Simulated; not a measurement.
# One crystal, many levels of theory: TeWS (2H monolayer)

What gap does each level of theory give for TeWS (2H monolayer), and in what time?

Calculated with an electronic-structure code; density functionals, hybrids and G0W0, plane waves, PAW.

Most raw output is cut from this account.

## (1) Starting point

The cell holds 3 atoms: 1 W, 1 S and 1 Te. Its edges and angles: a = 3.329 Å, b = 3.329 Å, c = 30.000 Å, α = 90.0°, β = 90.0°, γ = 120.0°. Vacuum lies along c.

The structure was relaxed with PBE-D3(BJ). At the settings of the band run the largest force is still 0.12 eV/Å. The runs that relaxed it are not among those shown. Spin-orbit coupling is left out unless a step names it. The Coulomb interaction is cut off across the vacuum.

The logs state that the PAW files were generated under PBE.

## (2) PBE on the 6×6×1 mesh

Levels along a band path and on the mesh show where this functional puts the band edges.

This step: DFT, PBE, plane waves, PAW; PAW set soft_1.

input.yaml reads:

```yaml
crystal:
  lattice:
    - [3.3292565399, 0.0, 0.0]
    - [-1.6646282699, 2.8832207392, 0.0]
    - [0.0, 0.0, 30.0]
  atoms:
    - { symbol: W, position: [0.3333333333, 0.6666666667, 0.5071854417] }
    - { symbol: S, position: [0.6666666667, 0.3333333333, 0.5567934964] }
    - { symbol: Te, position: [0.6666666667, 0.3333333333, 0.4432065036] }
  periodic: [true, true, false]
kpoints:
  mp_grid: { grid: [6, 6, 1] }
  band_path:
    path:
      - [0, 0, 0]
      - [0.5, 0, 0]
      - [0.3333333333333, 0.3333333333333, 0]
      - [0, 0, 0]
    npoints: 10
hamiltonian:
  xc: pbe
  pseudopotentials: { kind: paw, paw: { folder: soft_1 } }
scf:
  occupations: { method: fermi_dirac, width: 0.02 }
  n_extra_bands: 5
output:
  eigenvalues: true
  forces: true
  stress: true
  write_density: true
  write_potential: true
  elf: true
  volumetric_format: npy
```

On the command line:

```bash
$ dft run input.yaml --threads 4 --pin off --max-ram 17510MiB --backend cpu --events-out ev --progress --plain --runs-dir out
```

The job ended after 4 s (4 threads of Arm Neoverse V2, shared host; peak memory 0.55 GiB; 15 s of CPU time).

This step gave:

```yaml
filled_bands: 18
gap: 1.347 eV
valence_top_at: Γ
conduction_bottom_at: k = (0.200, 0.200, 0.000)
least_direct_gap: 1.673 eV
cell_height: 30 Å
thickness_between_outer_atoms: 3.408 Å
ionisation_potential_top_face: 5.755 eV
electron_affinity_top_face: 4.408 eV
```

Over mesh and path the gap is 1.347 eV, from k = Γ to k = (0.200, 0.200, 0.000). The least direct gap found is 1.673 eV, at k = (0.333, 0.333, 0.000). On the 6×6×1 mesh alone the same run gives 1.370 eV, so that mesh misses an edge of PBE: 1.370 − 1.347 = +0.023 eV.

## (3) PBE+SOC on the 6×6×1 mesh

This run has two-component orbitals with spin-orbit coupling.

This step: DFT, PBE with spin-orbit coupling, plane waves, PAW; PAW set soft_1.

input.yaml reads:

```yaml
crystal:
  lattice:
    - [3.3292565399, 0.0, 0.0]
    - [-1.6646282699, 2.8832207392, 0.0]
    - [0.0, 0.0, 30.0]
  atoms:
    - { symbol: W, position: [0.3333333333, 0.6666666667, 0.5071854417] }
    - { symbol: S, position: [0.6666666667, 0.3333333333, 0.5567934964] }
    - { symbol: Te, position: [0.6666666667, 0.3333333333, 0.4432065036] }
  periodic: [true, true, false]
kpoints:
  mp_grid: { grid: [6, 6, 1] }
  band_path:
    path:
      - [0.0, 0.0, 0.0]
      - [0.5, 0.0, 0.0]
      - [0.3333333333, 0.3333333333, 0.0]
      - [0.2, 0.2, 0.0]
    npoints: 1
hamiltonian:
  xc: pbe
  pseudopotentials: { kind: paw_fr, paw: { folder: soft_1 } }
scf:
  occupations: { method: fixed }
  n_extra_bands: 10
magnetization:
  noncollinear: true
  spin_orbit: true
output:
  eigenvalues: true
  forces: true
  stress: true
```

Wall time 13 s (4 threads); peak memory 1.3 GiB; 48 s of CPU time.

Numbers from this step:

* gap: 1.228 eV
* valence top at: Γ
* conduction bottom at: k = (0.200, 0.200, 0.000)
* least direct gap: 1.418 eV
* cell height: 30 Å
* thickness between outer atoms: 3.408 Å
* ionisation potential (top face): 5.708 eV
* electron affinity (top face): 4.481 eV

Over mesh and listed points the gap is 1.228 eV, from k = Γ to k = (0.200, 0.200, 0.000). The least direct gap found is 1.418 eV, at k = (0.333, 0.333, 0.000). On the 6×6×1 mesh alone the same run gives 1.269 eV, so that mesh misses an edge of PBE+SOC: 1.269 − 1.228 = +0.041 eV. PBE+SOC against PBE: 1.228 − 1.347 = −0.119 eV, with the same mesh, set of files (read in its fully relativistic form for the spin-orbit run) and cutoff, and both edges at the same k points. The spin-orbit run sees mesh and listed points alone, so its gap is an upper bound: the coupling can move an edge off these points, the more so as this crystal has no centre of inversion, and the change over the zone, its sign included where it is small, is not known.

## (4) HSE06 on the 6×6×1 mesh

HSE06 mixes in a quarter of exact exchange at short range.

This step: DFT, HSE06, plane waves, PAW; PAW set soft_1.

input.yaml, the sections that differ from step 3:

```yaml
hamiltonian:
  xc: hse06
  pseudopotentials: { kind: paw, paw: { folder: soft_1 } }
scf:
  occupations: { method: fixed }
  n_extra_bands: 5
output:
  eigenvalues: true
  write_density: true
  write_potential: true
  elf: true
  volumetric_format: npy
# crystal, kpoints: as in step 3
# magnetization: removed
```

Elapsed: 59 s, on 4 threads; peak memory 3.9 GiB.

This step gave:

| Item | Value |
| --- | --- |
| gap | 1.836 eV |
| valence top at | Γ |
| conduction bottom at | k = (0.200, 0.200, 0.000) |
| least direct gap | 2.154 eV |
| ionisation potential (top face) | 6.187 eV |
| electron affinity (top face) | 4.351 eV |
| exact-exchange fraction | 0.25 |

Over mesh and listed points the gap is 1.836 eV, from k = Γ to k = (0.200, 0.200, 0.000). The least direct gap found is 2.154 eV, at k = (0.333, 0.333, 0.000). On the 6×6×1 mesh alone the same run gives 1.869 eV, so that mesh misses an edge of HSE06: 1.869 − 1.836 = +0.033 eV. HSE06 against PBE: 1.836 − 1.347 = +0.489 eV, with the same mesh, files and cutoff, and both edges at the same k points. The program's warnings for this run: xc potential rough in thin density.

## (5) G0W0@PBE, 6×6×1 mesh, 342 empty bands, screening to 65 eV, PAW set soft_1 files

G0W0 replaces the xc potential by a self-energy built once from the orbitals of the start. Levels are corrected in the window of bands that the input names, at points of the mesh.

This step: G0W0 on PBE, plane waves, PAW; PAW set soft_1.

input.yaml reads:

```yaml
crystal:
  lattice:
    - [3.3292565399, 0.0, 0.0]
    - [-1.6646282699, 2.8832207392, 0.0]
    - [0.0, 0.0, 30.0]
  atoms:
    - { symbol: W, position: [0.3333333333, 0.6666666667, 0.5071854417] }
    - { symbol: S, position: [0.6666666667, 0.3333333333, 0.5567934964] }
    - { symbol: Te, position: [0.6666666667, 0.3333333333, 0.4432065036] }
  periodic: [true, true, false]
kpoints:
  mp_grid: { grid: [6, 6, 1] }
hamiltonian:
  xc: pbe
  pseudopotentials: { kind: paw, paw: { folder: soft_1 } }
scf:
  occupations: { method: fixed }
  convergence: { dr2_threshold: 1.0e-10 }
gw:
  n_empty_bands: 342
  ecut_chi: 65.0
  qp_bands: [v2, c2]
  qp_kpoints: band_edges
  screening: { model: contour_deformation }
```

Run time: 2.3 min. Hardware: 4 threads; peak memory 2.9 GiB; 8.7 min of CPU time.

Numbers from this step:

```yaml
bands_summed: 360
plane_waves_in_the_screening_matrix: 339
g0w0_gap_over_the_corrected_points: 2.031 eV
k_of_the_valence_top: 0, 0, 0
k_of_the_conduction_bottom: 0.1667, 0.1667, 0
starting_gap_on_the_mesh: 1.370 eV
z_at_the_valence_top: 0.7239
z_at_the_conduction_bottom: 0.7366
least_direct_g0w0_gap_over_the_corrected_points: 2.360 eV
```

Over all 7 irreducible mesh points the G0W0 gap is 2.031 eV, from k = Γ to k = (0.167, 0.167, 0.000). The PBE gap of this run on the mesh is 1.370 eV. The two states that bound the G0W0 gap lie that far apart at the start, so the correction of the gap is 2.031 − 1.370 = +0.661 eV.

## (6) Gap and time by level

Each gap is the least one over the points named; times are wall times on shared hosts, not benchmarks. A G0W0 time includes the run's own self-consistent start. Runs with listed points see these and the mesh alone, so an edge that moves elsewhere is missed. Rows marked * are further runs, not shown as steps, whose inputs differ from the G0W0 step on the same start in the columns given; solver thresholds can differ too.

| level | mesh | files, cutoff | bands summed, screening | points | gap (eV) | valence top | conduction bottom | least direct gap (eV) | time |
| --- | --- | --- | --- | --- | --- | --- | --- | --- | --- |
| PBE | 6×6×1 | soft_1 PAW, 420 eV | - | mesh and path | 1.347 | Γ | (0.200, 0.200, 0.000) | 1.673 | 4 s |
| PBE+SOC | 6×6×1 | soft_1 PAW, 420 eV | - | mesh and listed points | 1.228 | Γ | (0.200, 0.200, 0.000) | 1.418 | 13 s |
| HSE06 | 6×6×1 | soft_1 PAW, 420 eV | - | mesh and listed points | 1.836 | Γ | (0.200, 0.200, 0.000) | 2.154 | 59 s |
| G0W0@PBE* | 6×6×1 | soft_1 PAW, 420 eV | 159, 36 eV | all 7 irreducible mesh points | 2.038 | Γ | (0.167, 0.167, 0.000) | 2.380 | 33 s |
| G0W0@PBE | 6×6×1 | soft_1 PAW, 420 eV | 360, 65 eV | all 7 irreducible mesh points | 2.031 | Γ | (0.167, 0.167, 0.000) | 2.360 | 2.3 min |

## (7) Results

```yaml
pbe_over_mesh_and_path: 1.347 eV
pbe_soc_over_mesh_and_listed_points: 1.228 eV
hse06_over_mesh_and_listed_points: 1.836 eV
g0w0_pbe_360_bands_6x6x1_over_all_7_irreducible_mesh_points: 2.031 eV
known_limits: finite bands, screening cutoff and k mesh; no spin-orbit coupling in G0W0; screening cutoff under 40 eV in some runs
```

**Reading.** The rows run from 1.228 eV (PBE+SOC) to 2.038 eV (G0W0@PBE (159 bands, 6×6×1)). They differ in bands and screening cutoff of G0W0 and the points over which the gap was sought as well as in level, so only pairs that share these are like for like. PBE+SOC against PBE: 1.228 − 1.347 = −0.119 eV, with the same mesh, set of files (read in its fully relativistic form for the spin-orbit run) and cutoff, and both edges at the same k points. The spin-orbit run sees mesh and listed points alone, so its gap is an upper bound: the coupling can move an edge off these points, the more so as this crystal has no centre of inversion, and the change over the zone, its sign included where it is small, is not known. HSE06 against PBE: 1.836 − 1.347 = +0.489 eV, with the same mesh, files and cutoff, and both edges at the same k points. G0W0@PBE (360 bands, 6×6×1) moves the gap of its own start on the mesh by 2.031 − 1.370 = +0.661 eV, between the same two levels. Over mesh and path, PBE puts the conduction bottom at k = (0.200, 0.200, 0.000), where no G0W0 correction was computed. The G0W0 gap over the whole zone is therefore not known from this run; at its settings it can only be equal to or under the 2.031 eV found, and no correction is carried over from another point. For the start itself the gap is 1.347 eV over mesh and path and 1.370 eV on the mesh of the G0W0 run. What spin-orbit coupling does to the G0W0 levels was not computed, so no sum with the G0W0 gap is formed. For G0W0@PBE: from 159 bands and 36 eV to 360 bands and 65 eV the gap moves by 2.031 − 2.038 = −0.007 eV; bands and screening cutoff rise together, so their parts are not told apart. Two runs can't test a law of convergence, so the limit is not known. The G0W0 runs are scalar-relativistic. No pair of G0W0 runs that differ in the mesh alone is shown (6×6×1 is a supercell whose nearest images lie 20 Å apart), so the error from the mesh is not known here. G0W0 is shown with one set of atomic data (soft_1 PAW), so the error from the files is not known here. A screening cutoff under 40 eV is crude: G0W0@PBE with 159 bands at 36 eV.

[Paths, hosts, dates, memory and timing lines, banners, echoed tables and standing remarks are left out of the program output.]

[Logs are printed without paths, hosts, clocks, repeated set-up lines and the standing remarks that a program may print on its own settings, such as how far it seeks lower states.]

[Runs of the session that timed out or met a known fault of the program may be left out.]

[Cells called generated may have been cut or substituted from an entry of the Crystallography Open Database or the Materials Project.]

[Hosts, paths, dates, database ids (printed as entryN), source tags and the programs' standing remarks are cut or masked in the printed files.]
